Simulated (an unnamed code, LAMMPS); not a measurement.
# A ladder of settings on aqueous NH4+ and HSO4-, 4.9 mol of salt per kg of water at 330 K (179 atoms), part 3 of 3

One fixed geometry of aqueous NH4+ and HSO4-, 4.9 mol of salt per kg of water at 330 K (179 atoms) is solved on a ladder of settings. A setting counts as converged where the r.m.s. difference of forces stays under 1 % of the r.m.s. force.

unnamed code; Kohn-Sham DFT, PBE+D4, PAW (set soft_2), plane waves.

The cell: 61 O, 4 S, 110 H and 4 N. The network of contacts between molecules at the start is that of the classical potential that made the cell. The concentration wasn't checked against solubility and may exceed it. The density was typed from a rule of thumb and may lie off the real one at this temperature. The Brillouin zone is sampled at Γ only, in a cell whose shortest periodic width is 12 Å.

So far. Step 7 (Support functions high): Forces differ from the reference by 12 meV/Å r.m.s., 1.4 % of their size, over a tolerance of 1 %; the energy by -5.9 meV/atom and the pressure by -0.077 GPa. It took 5.9 min and 19 cycles; the reference's time can't be set against it, since the two runs asked for unlike analyses. Step 8 (Functional BLYP+D4): The SCF had stalled; other mixing or a wider smearing would be the next things to try.

**9. Functional PBE0+D4**

PBE0 mixes in a quarter of exact exchange at all ranges. Besides, the parameters of the dispersion term change with the functional.

This step: Kohn-Sham DFT, PBE0+D4, PAW (set soft_2), plane waves (unnamed code).

input.yaml

```yaml
crystal:
  lattice:
    - [11.956, 0.0, 0.0]
    - [0.0, 11.956, 0.0]
    - [0.0, 0.0, 11.956]
  atoms:
    [... the 179 atom lines of step 3 ...]
kpoints:
  mp_grid: { grid: [1, 1, 1] }
hamiltonian:
  xc: pbe0
  dispersion: d4
scf:
  occupations: { method: gaussian, width: 0.05 }
output:
  forces: true
  stress: true
  populations: intrinsic
  dos:
    method: { smearing: { sigma: 0.1 } }
    de: 0.1
    projected: { site_lists: { H: [H], "N": ["N"], O: [O], S: [S] } }
  eigenvalues: true
```

The run is started by

```bash
$ dft run input.yaml --threads 8 --pin off --max-ram 15872MiB --backend cpu --events-out ev --progress --plain --runs-dir out
```

Numbers of over 12 decimals in the logs are rounded to 6 here.

What it wrote:

```text
Warning: output.stress: scf.convergence.dr2_threshold = 1e-7 eV (the SCF's general default) is looser than the 1.6e-9 eV advised for a printed stress (1e-10 eV for each atom of the cell: 179, of which 16 are counted). What an SCF threshold leaves in a stress goes as its square root, and in the free energy as the threshold itself, and one threshold admits the most on a small cell: [...]
Warning: output.stress: scf.exx.energy_threshold = 1e-6 eV is looser than the 1.6e-7 eV advised for a stress under a hybrid functional (1e-8 eV for each atom of the cell: 179, of which 16 are counted). Every SCF of the exchange loop can meet its threshold on dr2 while the loop round them stops early: [...]
[...]
Crystal: 179 atoms, lattice volume = 1709.062 Å³
Basis set: ecut = 420 eV, 33371 PW (Γ), exchange–correlation on 160×160×160 points (8 copies of the dense FFT grid, shifted against one another)
Bands: 439, of which v1, the nominal top of the filled ones, is band 260 counted from 1 (259 counted from 0)
Symmetry: 1 space group operations
[...]
k-points: 1
[...]
SCF iter   1: F=—  HF=-41522.892217 eV  |F-HF|=—  |Δ(HF+E_count)|=         —  Δρ=3.39e-3  dr2=2.63e-1  ethr=1.77e-3  ⟨swp⟩=18.0  Hψ=2490  notcnv=0
[...]
iter 5 solved again at ethr=2.67e-8 eV; its pass at ethr=3.79e-7 eV (dr2=1.39e-4 eV) is discarded
SCF iter   5: F=-41522.737991 eV  HF=-41522.737999 eV  |F-HF|=7.66e-6  |Δ(HF+E_count)|=   4.01e-4  Δρ=1.24e-4  dr2=1.40e-4  ethr=2.67e-8  ⟨swp⟩=4.0  Hψ=1491  notcnv=0  defer=4
SCF 1 stopped early in 5 iterations: F = -41522.737991 eV  dr2 = 1.40e-4
[...]
Frozen-core exchange: fock
SCF iter   1: F=—  HF=-41521.461917 eV  |F-HF|=—  |Δ(HF+E_count)|=         —  Δρ=6.12e-3  dr2=4.85e-1  ethr=2.69e-7  ⟨swp⟩=20.0  Hψ=2770  notcnv=1
[...]
SCF iter   5: F=—  HF=-41521.515484 eV  |F-HF|=—  |Δ(HF+E_count)|=   4.09e-3  Δρ=2.88e-4  dr2=1.38e-3  ethr=2.69e-7  ⟨swp⟩=7.0  Hψ=888  notcnv=0  defer=1
SCF iter   6: F=-41521.515060 eV  HF=-41521.515102 eV  |F-HF|=4.20e-5  |Δ(HF+E_count)|=   3.82e-4  Δρ=6.62e-5  dr2=5.84e-5  ethr=2.35e-7  ⟨swp⟩=4.0  Hψ=877  notcnv=0
SCF 2 stopped early in 6 iterations: F = -41521.515060 eV  dr2 = 5.84e-5
  Residual-converged pass: ⟨swp⟩=4.0  Hψ=1159  notcnv=0  max |occ|·‖R‖ = 4.8e-6 eV (tolerance 6.7e-6 eV)  dr2=6.03e-5  dr2_onsite=2.46e-6  max |Δocc| = 0.0e0
[...]
hybrid outer 1: dexx = +2.280e-1 eV, tail = 2.87e-4 eV
Frozen-core exchange: fock
SCF iter   1: F=—  HF=-41521.513641 eV  |F-HF|=—  |Δ(HF+E_count)|=         —  Δρ=3.64e-5  dr2=7.80e-6  ethr=2.76e-7  ⟨swp⟩=20.0  Hψ=1453  notcnv=1
[...]
SCF iter   5: F=—  HF=-41521.513647 eV  |F-HF|=—  |Δ(HF+E_count)|=   9.26e-9  Δρ=1.06e-6  dr2=1.79e-8  ethr=1.16e-11  ⟨swp⟩=6.0  Hψ=917  notcnv=0  defer=1
SCF iter   6: F=-41521.513647 eV  HF=-41521.513647 eV  |F-HF|=1.24e-10  |Δ(HF+E_count)|=   5.17e-9  Δρ=1.97e-7  dr2=8.19e-10  ethr=4.74e-12 (applied; sched 2.98e-12)  ⟨swp⟩=3.0  Hψ=715  notcnv=0
SCF 3 converged in 6 iterations: F = -41521.513647 eV  dr2 = 8.19e-10
[...]
hybrid outer 2: dexx = +5.784e-6 eV, tail = 3.46e-8 eV, Δε = 2.23e-3 eV (about 2.77e-5 eV left of the loop's levels), ΔF = 3.61e-3 eV/Å (tail 2.14e-4)
hybrid SCF converged: 2 outer / 12 inner (+5 warm-up), last move |dexx| = 5.78e-6 eV, tail = 3.46e-8 eV
[...]
Free energy (F): -41521.513648 eV
Frozen-core exchange: fock
[...]
Internal energy: -41521.513648 eV  (E = F + TS)
E sigma→0 (E₀):  -41521.513648 eV
Fermi energy:    0.408851 eV
[...]
Σ components = -41521.513648   (vs F -41521.513648, Δ=0.00e0)
--- Forces (eV/Å), atoms counted from 1 ---
  atom   1  O      1.12832958     0.10029458    -0.20221189
  atom   2  S     -0.97124734     2.14284818    -1.40820332
  atom   3  O      0.16128964     0.12964377     1.81455325
  atom   4  O      0.12776786    -1.75379455     2.18106008
[...]
atom 179  H     -1.20155319    -0.42020053     0.11306527
  max |Σ_I F_I| component: 3.23e-4 eV/Å
--- Stress (GPa, compression-positive) ---
       -1.901959       0.459745      -0.220696
        0.459745      -1.784939      -0.918703
       -0.220696      -0.918704      -3.693961
  P = ⅓ Tr σ = -2.4603 GPa (-24.603 kbar)
--- Band table (eV) ---
[...]
--- intrinsic populations: 179 sites ---
  site symbol       q [e]
     0      O      6.8026
     1      S      3.4681
     2      O      6.8528
[...]
178      H      0.6224
  spilling = -0.000000 (of n_electrons = 520.000000)
```

Wall time 4.5 min (8 threads of Arm Neoverse V1, shared host); peak memory 5.8 GiB.

The program notes that the exchange threshold is loose for the stress and the SCF threshold is loose for the stress.

Forces differ from the reference by 382 meV/Å r.m.s., 47 % of their size; the pressure by -3.0 GPa and the gap by +2.7 eV. It took 4.5 min and 17 cycles; the reference's time can't be set against it, since the two runs asked for unlike analyses.

**10. Changed: scf.occupations.method = "cold" and scf.occupations.width = 0.025**

Changed here: scf.occupations.method = "cold" and scf.occupations.width = 0.025.

This step: Kohn-Sham DFT, PBE+D4, PAW (set soft_2), plane waves (unnamed code).

input.yaml, the sections that differ from step 9:

```yaml
hamiltonian:
  xc: pbe
  dispersion: d4
scf:
  occupations: { method: cold, width: 0.025 }
output:
  forces: true
  stress: true
  populations: true
  dos:
    method: { smearing: { sigma: 0.1 } }
    de: 0.1
    projected: { site_lists: { H: [H], "N": ["N"], O: [O], S: [S] } }
  eigenvalues: true
# crystal, kpoints: as in step 9
```

What it wrote:

```text
[...]
Crystal: 179 atoms, lattice volume = 1709.062 Å³
Basis set: ecut = 420 eV, 33371 PW (Γ), exchange–correlation on 160×160×160 points (8 copies of the dense FFT grid, shifted against one another)
Bands: 439, of which v1, the nominal top of the filled ones, is band 260 counted from 1 (259 counted from 0)
Symmetry: 1 space group operations
[...]
k-points: 1
[...]
SCF iter   1: F=—  HF=-41523.440543 eV  |F-HF|=—  |Δ(HF+E_count)|=         —  Δρ=3.43e-3  dr2=2.64e-1  ethr=1.77e-3  ⟨swp⟩=5.0  Hψ=1963  notcnv=0  defer=153
[...]
SCF iter   8: F=—  HF=-41523.280849 eV  |F-HF|=—  |Δ(HF+E_count)|=   1.85e-6  S|Δr|=    0.00e0  Δρ=7.99e-6  dr2=9.54e-7  ethr=6.01e-10  ⟨swp⟩=3.0  Hψ=529  notcnv=0  defer=170
SCF iter   9: F=-41523.280849 eV  HF=-41523.280849 eV  |F-HF|=1.40e-8  |Δ(HF+E_count)|=   2.94e-8  S|Δr|=    0.00e0  Δρ=2.09e-6  dr2=6.54e-8  ethr=1.92e-11  ⟨swp⟩=14.0  Hψ=3110  notcnv=0
SCF 1 converged in 9 iterations: F = -41523.280849 eV  dr2 = 6.54e-8
[...]
SCF converged after 9 iterations
[...]
Free energy (F): -41523.280849 eV
[...]
Internal energy: -41523.280849 eV  (E = F + TS)
E sigma→0 (E₀):  -41523.280849 eV
Fermi energy:    0.943574 eV
Step filling:    the computed levels leave a gap of 4.0489 eV = 162.0 smearing widths at the electron count; against every level under it full and every level over it empty, smearing changes F+E_penalty+E_count by +0.00e0 meV and its σ→0 estimate by +0.00e0 meV
[...]
Σ components = -41523.280849   (vs F -41523.280849, Δ=0.00e0)
--- Forces (eV/Å), atoms counted from 1 ---
  atom   1  O      0.93854418     0.32829427    -1.20045242
  atom   2  S     -0.62291051     2.07396976    -1.26803523
  atom   3  O      0.93756386    -0.51533355     1.05002789
  atom   4  O     -0.76007200    -2.40653099     2.78660818
[...]
atom 179  H     -0.90274395     0.10341086     0.04245380
  max |Σ_I F_I| component: 7.23e-5 eV/Å
--- Stress (GPa, compression-positive) ---
        1.035524       0.386605      -0.296548
        0.386605       1.198615      -0.883500
       -0.296548      -0.883499      -0.661066
  P = ⅓ Tr σ = 0.5244 GPa (5.244 kbar)
--- Band table (eV) ---
[...]
--- Löwdin populations: 179 sites ---
  site symbol       q [e]
     0      O      6.6661
     1      S      3.4877
     2      O      6.6815
[...]
178      H      0.6268
  spilling = 0.013568 (of n_electrons = 520.000000)
```

Elapsed: 19 s, on 8 threads; peak memory 2.3 GiB; 2.5 min of CPU time.

Forces differ from the reference by 0.001 meV/Å r.m.s., 1.0e-4 % of their size. The change had no effect here: energy, forces and cycles are those of the reference.

Runs without a result: functional BLYP+D4 (cut at the time limit).

**11. The ladder side by side**

Differences are against the plane-wave reference (Kohn-Sham DFT, PBE+D4, PAW (set soft_2), plane waves), whose r.m.s. force component is 0.821 eV/Å. Energies are set beside the reference only for runs with its functional, potentials and electron count. Times are for 8 threads of Arm Neoverse V1, shared host. The reference's time includes ELF and grids, which some other runs skip.

```csv
run,"Δ force, r.m.s. (meV/Å)",share of r.m.s. force (%),Δ energy (meV/atom),Δ pressure (GPa),Δ gap (eV),cycles,time,host memory (GiB)
reference,-,-,-,-,-,9,21 s,2.3
dispersion D3(BJ),8.10,0.987,-,-0.0239,0,9,18 s,2.3
support functions low,11.8,1.44,-5.86,-0.0757,-5.0e-4,11,90 s,3.7
spin polarised §,0.018,0.0023,0,-1.0e-4,0,12,24 s,2.7
support functions high,11.6,1.41,-5.90,-0.0768,0.001,19,5.9 min,10
functional PBE0+D4,382,46.6,-,-2.98,2.65,17,4.5 min,5.8
scf.occupations.method = "cold" and scf.occupations.width = 0.025,0.001,1.0e-4,0,0,0,9,19 s,2.3
```

§ No starting moments were typed, so this run doesn't test for magnetism.

**12. The reference in detail**

With the settings judged, the reference run is read for its physics.

Neighbours are counted within 1.21 Å (H-O), 1.27 Å (H-N), 2.08 Å (O-S).

Length of the force by element and coordination:

```csv
element,coordination,atoms,mean length of the force (eV/Å),spread,least,most
H,all,110,1.13,0.399,0.237,3.46
N,all,4,2.43,1.16,1.00,4.06
O,all,61,1.13,0.965,0.108,4.66
O,1,12,2.48,1.33,0.692,4.66
O,2,49,0.796,0.414,0.108,2.30
S,all,4,3.14,0.802,2.23,4.18
```

Löwdin charges by element and coordination (they lack the spilled electrons, 0.039 e an atom on average):

```csv
element,coordination,atoms,mean charge (e),spread,least,most
H,all,110,0.382,0.0165,0.333,0.412
N,all,4,-0.502,0.0238,-0.536,-0.472
O,all,61,-0.706,0.0266,-0.763,-0.630
O,1,12,-0.732,0.0214,-0.763,-0.681
O,2,49,-0.699,0.0237,-0.739,-0.630
S,all,4,2.53,0.0155,2.51,2.55
```

States in the cell by windows of 1 eV, zero at the Fermi level; the larger projections on atomic orbitals stand beside the total:

```csv
from (eV),to (eV),total,O p,H s,O s
-10,-9,44.0,25.7,11.4,1.2
-9,-8,65.4,37.0,16.8,1.5
-8,-7,18.6,11.9,2.9,1.3
-7,-6,23.8,20.2,1.4,1.4
-6,-5,51.6,43.1,2.9,3.6
-5,-4,47.2,41.5,1.5,2.7
-4,-3,66.6,64.2,0.5,0.8
-3,-2,44.7,43.8,0.2,0.1
-2,-1,1.5,1.5,0.0,0.0
-1,1,0.0,0.0,0.0,0.0
1,2,0.6,0.0,0.4,0.1
2,3,1.4,0.1,0.8,0.3
3,4,15.2,2.2,6.8,2.1
4,5,24.1,3.1,10.7,2.7
```

Between -26 and -10 eV lie 148 more states.

The levels nearest the highest filled one (over half full), pooled over k-points and spins:

```csv
level less the highest filled one (eV),occupation
-0.403,2
-0.348,2
-0.249,2
-0.185,2
-0.088,2
0,2
4.05,0
5.23,0
5.33,0
5.38,0
5.46,0
5.63,0
```

ELF in the bc plane at fractional x = 0.044, with atoms of O and N and H within 0.2 Å of it. It is the smooth field of the valence electrons, not physical close to the nuclei.

Ten even steps from '0' (0.00) to '9' (0.94), each cell a mean:
```
0037863210001222100000014778997200
0001210000000000000000025763685100
1014676300122210000000014786674002
1126888611234421000000002798741013
1257877510123310000000000133100001
3545764200000000000000000001000001
7776431000000000000000001477653137
6576310012210000000000003798888458
8886101344310000001220002687677338
7763002577520000025653100389863014
1100001489620000257886520158730000
0000000133200000488569960122210000
0000000001100000489879961477630000
0000000000000000267654411577521122
4112211000000000001000000243224677
6268767510011100000245200001257668
6279768840012100013699610000147768
3037657840000000146788510121015787
0026997410000000168888620021000111
0014774100012333138988620000001110
0012321100257678712454210000013331
0048876520278778720000000000023431
0168867850158887520000000001111110
0148877740025776410000001236884000
```
Columns run along b (12.0 Å), rows up along c (12.0 Å). Atoms in or near the plane, at fractional coordinates: O at (0.02, 0.67), O at (0.94, 0.32), N at (0.80, 0.92), O at (0.16, 0.28), H at (0.08, 0.32), H at (0.14, 0.20), O at (0.57, 0.51), H at (0.65, 0.49), H at (0.80, 0.57), H at (0.26, 0.55).

Valence density in the bc plane at fractional x = 0.044, with atoms of O and N and H within 0.2 Å of it. It is the smooth field of the valence electrons, not physical close to the nuclei.

Ten steps, logarithmic in the rise over the least value, from '0' (0.0 e/Å³) to '9' (6.5 e/Å³), each cell a mean:
```
0024553210001110000000002456763100
0012332100000000000000013578863100
1123554211111100000000002578753111
2346786421111100000000001355431112
3457876321111100000000000122110012
4556654210000000000000000011110012
7876432111000000000000000234433235
9985321112110000000000001368865457
8864111233210000000100001379975346
4431112344320000013332101357753113
1100001355410000146875311145421000
0000000133210000258997531233310000
0000000111100000147876532244421000
0000000011000000023433211244432221
2111111100000000000111000123334565
4345555311000000000122100012347998
4357898631000000012455310011247998
2236898621000000024676311111124565
1124676310000000136897421111112221
0012453100011222235675310000011211
0012332100135655422232100000012221
0024676421257876421000000000012221
0136898631247875210000000001111110
0125787521123442100000000123442100
```
Columns run along b (12.0 Å), rows up along c (12.0 Å). Atoms in or near the plane, at fractional coordinates: O at (0.02, 0.67), O at (0.94, 0.32), N at (0.80, 0.92), O at (0.16, 0.28), H at (0.08, 0.32), H at (0.14, 0.20), O at (0.57, 0.51), H at (0.65, 0.49), H at (0.80, 0.57), H at (0.26, 0.55).

Mean Löwdin charges: H +0.38, N -0.50, O -0.71, S +2.53 e (they miss 1.4 % of the electrons, so they add up to more than the cell's charge). The largest share in the top eV of filled states is O p (99 % of the projected weight), and in the lowest eV of empty states H s (65 % of the projected weight).

**13. Distances and neighbours**

Bonds and neighbours are counted at the geometry of the runs.

Density 1.24 g/cm³, 9.548 Å³ an atom.

Pair distribution functions g(r), in bins of 0.2 Å:

```csv
r (Å),total,H-H,H-O,H-N,H-S,O-O,O-N
0.90,1.83,0.00,4.28,1.62,0.00,0.00,0.00
1.10,2.77,0.00,5.20,21.25,0.00,0.00,0.00
1.30,0.02,0.00,0.00,0.00,0.00,0.00,0.00
1.50,0.49,0.14,0.38,0.00,0.00,0.00,0.00
1.70,1.51,2.76,1.08,0.00,0.00,0.00,0.00
1.90,0.45,0.16,0.89,0.00,0.42,0.00,0.00
2.10,0.49,0.68,0.49,0.00,1.08,0.00,0.00
2.30,0.61,0.93,0.39,0.00,0.27,0.80,0.00
2.50,0.84,1.21,0.41,0.00,1.43,1.46,0.00
2.70,0.86,0.95,0.55,0.20,1.45,1.53,3.01
2.90,0.92,0.75,0.81,0.89,1.65,1.56,3.33
3.10,1.06,0.76,1.29,0.93,1.62,1.18,1.13
3.30,1.27,1.00,1.62,1.54,0.43,1.04,1.58
3.50,1.11,1.09,1.17,2.27,0.76,0.83,0.22
3.70,1.05,0.99,1.11,1.02,1.12,1.01,0.20
3.90,1.15,1.39,1.04,0.91,1.02,0.71,0.73
4.10,0.99,0.95,0.98,0.93,1.40,1.12,0.84
4.30,1.00,1.00,1.02,1.01,0.92,0.83,1.36
4.50,0.93,0.96,0.90,0.75,0.92,1.03,1.39
4.70,1.04,1.04,0.97,0.76,1.33,1.31,1.37
4.90,0.94,1.00,0.94,0.71,1.03,0.86,0.82
5.10,1.04,1.04,1.01,0.65,0.83,1.17,1.60
5.30,0.98,0.89,1.08,1.32,0.88,0.84,0.98
5.50,1.02,1.04,1.02,1.18,0.86,0.94,0.91
5.70,0.97,0.98,0.97,0.90,0.95,1.01,0.78
5.90,0.97,0.96,0.97,1.07,0.71,1.01,0.80
```

Bonds by pair of elements; cutoffs follow the first minimum of g(r), held within bounds set by covalent radii, and pairs that aren't listed don't count as bonded:

```csv
pair A-B,cutoff (Å),bonds,mean length (Å),spread (Å),shortest (Å),B about A,A about B
H-O,1.21,94,0.999,0.008,0.936,0.855,1.54
H-N,1.27,16,1.04,0.026,0.993,0.145,4
O-S,2.08,16,1.47,0.077,1.4,0.262,4
```

How many atoms have how many bonded neighbours:

```csv
element,mean,1,2,4
H,1,110,0,0
N,4,0,0,4
O,1.80,12,49,0
S,4,0,0,4
```

Hydrogen bonds between water molecules (O–O under 3.5 Å, H–O···O angle under 30°):

```csv
hydrogen bonds to other water,molecules
0,0
1,9
2,13
3,16
4,6
5,1
```

First main peaks of g(r), for some of the pairs, lie near 1.6 Å (H-H), 1.0 Å (H-O), 1.0 Å (H-N) and 2.8 Å (O-N). With the cutoffs above, all H atoms have 1, all N atoms have 4, 80 % of O atoms have 2 and all S atoms have 4 bonded neighbours. The 45 water molecules hold 2.49 hydrogen bonds each to other water on average, with a mean O–O distance of 2.91 Å.

A closer look about O22, which bears the longest force: 13 atoms, nearest first, numbered in the order of the input, with positions taken from that point.

```csv
atom,x,y,z,distance (Å),bonds,Löwdin charge (e),Fx,Fy,Fz (eV/Å)
O22,0.00,0.00,0.00,0.00,1,-0.72,4.16,2.03,0.58
S20,-1.23,-0.66,0.05,1.40,4,2.54,-1.25,-2.49,-3.12
H77,0.31,1.05,1.14,1.58,1,0.37,-0.45,0.58,0.83
H6,1.28,-0.92,-0.49,1.65,1,0.39,-1.03,0.77,0.03
O21,-2.28,0.24,-0.35,2.32,1,-0.73,-2.24,0.52,-0.14
H24,-0.62,-1.25,-1.87,2.34,1,0.41,0.12,0.55,-1.13
O19,-1.02,-1.78,-1.16,2.35,2,-0.63,-1.42,1.28,0.87
O23,-1.51,-1.47,1.18,2.42,1,-0.72,-0.56,-1.37,1.66
O1,2.02,-1.15,-1.07,2.56,2,-0.67,0.94,0.33,-1.20
O75,0.40,1.67,1.92,2.58,2,-0.70,-1.17,-0.11,0.27
H79,-0.08,2.54,-1.29,2.85,1,0.38,1.11,0.20,-0.43
H76,-0.50,2.01,2.18,3.01,1,0.39,1.22,-0.26,-0.56
H175,1.90,1.88,1.51,3.07,1,0.37,0.80,-0.02,0.06
```

The column of bonds counts only the pairs H-O within 1.21 Å, H-N within 1.27 Å, O-S within 2.08 Å; other neighbours, such as metal atoms beside each other in a compound, aren't counted, and periodic images can show an atom twice.

**14. What came out**

| Property | Result |
| --- | --- |
| free energy per atom | -231.9736 eV/atom |
| pressure | 0.5244 GPa |
| r.m.s. force component | 0.8213 eV/Å |
| gap (highest filled to lowest empty level) | 4.049 eV |
| wall time of the 8 DFT runs | 17 min |

In words: No finished run tests a higher cutoff or a denser k-mesh on its own, so convergence there is open. Of the numerical variants, support functions high (1.4 %) and support functions low (1.4 %) lie over 1 %. Scf.occupations.method = "cold" and scf.occupations.width = 0.025 had no effect here: forces stay within 0.002 meV/Å and the energy within 0.002 meV/atom. Among the changes of functional, dispersion, potentials or spin set against this reference that can be judged, functional PBE0+D4 moves the forces most, by 382 meV/Å r.m.s. (47 %). Left aside here: spin polarised (0.018 meV/Å). At 179 atoms the fastest of the runs at a preset level, support functions low, takes roughly 4.2 times the time of plane waves (whose run also made extra analyses, so the like-for-like ratio is larger), in 11 SCF cycles against 9. Differences between support functions and plane waves include what basis error the plane-wave run still has. The gap changes by +2.65 eV with PBE0 (besides, the parameters of the dispersion term change with the functional).

The highest filled and lowest empty levels differ by 4.05 eV (at Γ alone); a semilocal functional tends to put such gaps too low. In a disordered cell it changes from sample to sample and from frame to frame. With the cutoffs above, all H atoms have 1, all N atoms have 4, 80 % of O atoms have 2 and all S atoms have 4 bonded neighbours. The 45 water molecules hold 2.49 hydrogen bonds each to other water on average, with a mean O–O distance of 2.91 Å.

What to keep in mind: In the spin-polarised runs the search for a state of lower energy was switched off. The force components of 0.82 eV/Å r.m.s. reflect the temperature of the frame as well as the gap between the generating potential and DFT, above all in bond lengths inside molecules. The pressure of a single frame lacks the kinetic term.

[Logs are printed without paths, hosts, clocks, repeated set-up lines and the standing remarks that a program may print on its own settings, such as how far it seeks lower states.]

[Hosts, paths, dates, database ids (printed as entryN), source tags and the programs' standing remarks are cut or masked in the printed files.]
